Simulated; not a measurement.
# GeCl2 (built on the sites of a database entry of GeI2): from the cell to its phonons, part 2 of 2

Task: relax GeCl2 (built on the sites of a database entry of GeI2), then find its harmonic phonons.

DFT PBEsol, scalar-relativistic, plane waves, PAW.

So far. Step 4 (Tight relaxation): The largest force component left is 0.0067 meV/Å and the pressure is 0.000 GPa, within the tolerances set. The cell now holds 29.14 Å³/atom. Step 5 (Modes at Γ): Before it was imposed, the acoustic sum rule was missed by 2.8e-4 eV/Å² and the charge sum rule by 0.0012 e. Small misses are needed for a sound result but don't prove that mesh and cutoff are converged. The lowest optical mode is real, 82.3 cm⁻¹. The relaxed cell has a = 3.702, c = 7.364 Å (conventional setting).

The structure was built from a prototype and need not be the compound's stable phase.

## (6) The dispersion

The mesh has a single point along some directions, so zone-edge points there are not solved. Linear response on a 3×3×1 q mesh gives force constants as far as a supercell of that size would, and the tensors from the zone-centre run are typed in so that the long-range dipole term is interpolated apart.

input.yaml reads:

```yaml
crystal:
  lattice:
    - [3.7024191924, 3.0466e-06, 0.0]
    - [-1.8512122346, 3.2063875528, 0.0]
    - [0.0, 0.0, 7.3641441205]
  atoms:
    - { symbol: Ge, position: [0.0, 0.0, 0.0] }
    - { symbol: Cl, position: [0.3333333333, 0.6666666667, 0.2215511857] }
    - { symbol: Cl, position: [0.3333333333, 0.6666666667, 0.7784488143] }
kpoints:
  mp_grid: { grid: [6, 6, 4] }
hamiltonian:
  xc: pbesol
scf:
  occupations: { method: fixed }
output:
  eigenvalues: true
phonons:
  method: dfpt
  qmesh: [3, 3, 1]
  temperatures: { t_max: 1000, t_step: 50 }
  qpath:
    path:
      - [[0.0, 0.0, 0.0], [0.5, 0.0, 0.0], [0.33333333, 0.33333333, 0.0], [0.0, 0.0, 0.0], [0.0, 0.0, 0.5], [0.5, 0.0, 0.5], [0.33333333, 0.33333333, 0.5], [0.0, 0.0, 0.5]]
      - [[0.5, 0.0, 0.5], [0.5, 0.0, 0.0]]
      - [[0.33333333, 0.33333333, 0.5], [0.33333333, 0.33333333, 0.0]]
    npoints: 10
  non_analytic_term:
    high_frequency_dielectric_tensor: [[4.6112, 0.0, 0.0], [0.0, 4.6112, 0.0], [0.0, 0.0, 2.7411]]
    born_effective_charges:
      - { species: Ge, tensor: [[3.5502, 0.0, 0.0], [0.0, 3.5502, 0.0], [0.0, 0.0, 1.334]] }
      - { species: Cl, tensor: [[-1.7751, 0.0, 0.0], [0.0, -1.7751, 0.0], [0.0, 0.0, -0.667]] }
      - { species: Cl, tensor: [[-1.7751, 0.0, 0.0], [0.0, -1.7751, 0.0], [0.0, 0.0, -0.667]] }
    source: "zone-centre run at this cell"
```

Command:

```sh
dft run input.yaml --threads 4 --pin off --max-ram 7168MiB --backend cpu --events-out ev --progress --plain --runs-dir out
```

It took 53 s on 4 threads of Arm Neoverse V1, shared host; peak memory 0.82 GiB; 3.4 min of CPU time.

Numbers from this step:

| Property | Result |
| --- | --- |
| sum-rule residual before enforcement | 2.06e-4 eV/Å² |
| lowest optical zone-centre mode | 82.32 cm⁻¹ |
| lowest mode on the q mesh (acoustic modes at Γ apart) | -116.6 cm⁻¹ |
| highest frequency at a solved wavevector (no LO-TO term at Γ) | 266.1 cm⁻¹ |

Frequencies (cm⁻¹) solved at each irreducible wavevector; negative means imaginary. Frequencies by wavevector, by row:

```tsv
q in reciprocal lattice units	star	mode 1	mode 2	mode 3	mode 4	mode 5	mode 6	mode 7	mode 8	mode 9
0 0 0	1	0	0	0	82.3	82.3	103.3	103.3	231.7	266.1
0 0.3333 0	6	-43.6	12.6	65.7	77.1	109.6	119.3	196.9	198.5	230.8
0.3333 0.3333 0	2	-116.6	-40.4	58.6	114.8	127.3	150.7	172.7	179.6	220.9
```

Symmetry leaves 3 wavevectors to solve. The lowest mode among them, the acoustic zeros apart, lies at q = (0.333, 0.333, 0) and is imaginary, 116.6i cm⁻¹, so the energy falls along it.

## (7) Another isotope, element Cl, natural mass 35.45 amu

An isotope changes the mass and not the force constants, so no new electronic calculation is needed; the shifts show which modes move this element.

The same force constants with the mass of Cl changed from 35.450 to 36.966 u (phonopy, no LO-TO term). Both lists are sorted by frequency; levels can cross, so a row need not hold one and the same mode. Modes under 3 cm⁻¹ are left out. Isotope shifts, by row:

```tsv
q	rank	natural mass (cm⁻¹)	changed mass (cm⁻¹)
0 0 0	4	82.32	81.46
0 0 0	5	82.32	81.46
0 0 0	6	103.3	101.2
0 0 0	7	103.3	101.2
0 0 0	8	231.7	226.9
0 0 0	9	266.1	263.4
0 0.3333 0	1	-43.61	-42.81
0 0.3333 0	2	12.61	12.56
0 0.3333 0	3	65.7	64.38
0 0.3333 0	4	77.1	76.93
0 0.3333 0	5	109.6	108.4
0 0.3333 0	6	119.3	116.8
0 0.3333 0	7	196.9	193.6
0 0.3333 0	8	198.5	195.2
0 0.3333 0	9	230.8	227.6
0.3333 0.3333 0	1	-116.6	-115.4
0.3333 0.3333 0	2	-40.35	-39.58
0.3333 0.3333 0	3	58.62	58.02
0.3333 0.3333 0	4	114.8	114.6
0.3333 0.3333 0	5	127.3	126.4
0.3333 0.3333 0	6	150.7	147.6
0.3333 0.3333 0	7	172.7	169.1
0.3333 0.3333 0	8	179.6	175.9
0.3333 0.3333 0	9	220.9	217.9
```

A mode of this element alone would shift by -2.07 %. The highest zone-centre frequency without the field goes from 266.1 to 263.4 cm⁻¹ (-1.0 %). The product of the frequency ratios over all optical modes at Γ is 0.910; the product rule, (m/m′)^(3k/2) (M′/M)^(3/2) with k = 2 such atoms and M the mass of the cell, gives 0.910.

## (8) Isotope substitution, element Ge, natural mass 72.63 amu

The same for Ge, from 72.63 to 75.92 u.

The same force constants with the mass of Ge changed from 72.630 to 75.921 u (phonopy, no LO-TO term). Both lists are sorted by frequency; levels can cross, so a row need not hold one and the same mode. Modes under 3 cm⁻¹ are left out. Isotope shifts, by row:

```tsv
q	rank	natural mass (cm⁻¹)	changed mass (cm⁻¹)
0 0 0	4	82.32	81.44
0 0 0	5	82.32	81.44
0 0 0	6	103.3	103.3
0 0 0	7	103.3	103.3
0 0 0	8	231.7	231.7
0 0 0	9	266.1	263.3
0 0.3333 0	1	-43.61	-43.51
0 0.3333 0	2	12.61	12.39
0 0.3333 0	3	65.7	65.65
0 0.3333 0	4	77.1	75.59
0 0.3333 0	5	109.6	108.4
0 0.3333 0	6	119.3	119.3
0 0.3333 0	7	196.9	196.2
0 0.3333 0	8	198.5	197.7
0 0.3333 0	9	230.8	229.2
0.3333 0.3333 0	1	-116.6	-115.4
0.3333 0.3333 0	2	-40.35	-40.28
0.3333 0.3333 0	3	58.62	57.95
0.3333 0.3333 0	4	114.8	112.5
0.3333 0.3333 0	5	127.3	125.4
0.3333 0.3333 0	6	150.7	150.7
0.3333 0.3333 0	7	172.7	172.7
0.3333 0.3333 0	8	179.6	179.6
0.3333 0.3333 0	9	220.9	219.3
```

A mode of this element alone would shift by -2.19 %. The highest zone-centre frequency without the field goes from 266.1 to 263.3 cm⁻¹ (-1.1 %). The product of the frequency ratios over all optical modes at Γ is 0.968; the product rule, (m/m′)^(3k/2) (M′/M)^(3/2) with k = 1 such atoms and M the mass of the cell, gives 0.968.

## (9) What came out

| Property | Result |
| --- | --- |
| space group after relaxation (within 0.01 Å) | P-6m2 |
| volume per atom | 29.1 Å³ |
| gap on the k-mesh | 2.64 eV |
| highest optical mode at the zone centre (no LO-TO term) | 266 cm⁻¹ |
| top of the zone-centre spectrum with the field | 285 cm⁻¹ |
| lowest optical zone-centre mode | 82.3 cm⁻¹ |
| mean high-frequency dielectric constant | 3.99 |
| mean static dielectric constant | 23.6 |
| largest Born charge (third of the trace) | 2.81 e |
| lowest mode on the q mesh (acoustic modes at Γ apart) | -117 cm⁻¹ |
| imaginary modes on the 3×3×1 q mesh | yes |

In words: Modes are clearly imaginary (beyond 10i cm⁻¹) at 2 of the 3 irreducible wavevectors, most at q = (0.333, 0.333, 0) (116.6i cm⁻¹), so this structure is not a minimum of the energy. Without the field, the optical modes at Γ span 82 to 266 cm⁻¹. With the macroscopic field of the longitudinal modes the top of the zone-centre spectrum lies at 285 cm⁻¹, against 266 cm⁻¹ without it. Lattice motion raises the mean dielectric constant from 3.988 to 23.57. The strongest infrared line is at 82 cm⁻¹. Averaged over orientations, the strongest Raman line at 532 nm and 300 K is at 82 cm⁻¹, among the modes without the field; their longitudinal partners can be Raman active too. The q mesh is too sparse to interpolate, so only the solved wavevectors are given. The program warns that the interpolation holds no quadrupole term, so branches close to Γ can be off in this crystal. The starting cell was built on a prototype and not taken from a measurement, so the phase need not exist. These are harmonic frequencies at zero temperature: anharmonic shifts, linewidths and thermal expansion are left out.

[Logs are printed without paths, hosts, clocks, repeated set-up lines and the standing remarks that a program may print on its own settings, such as how far it seeks lower states.]

[Hosts, paths, dates, database ids (printed as entryN), source tags and the programs' standing remarks are cut or masked in the printed files.]
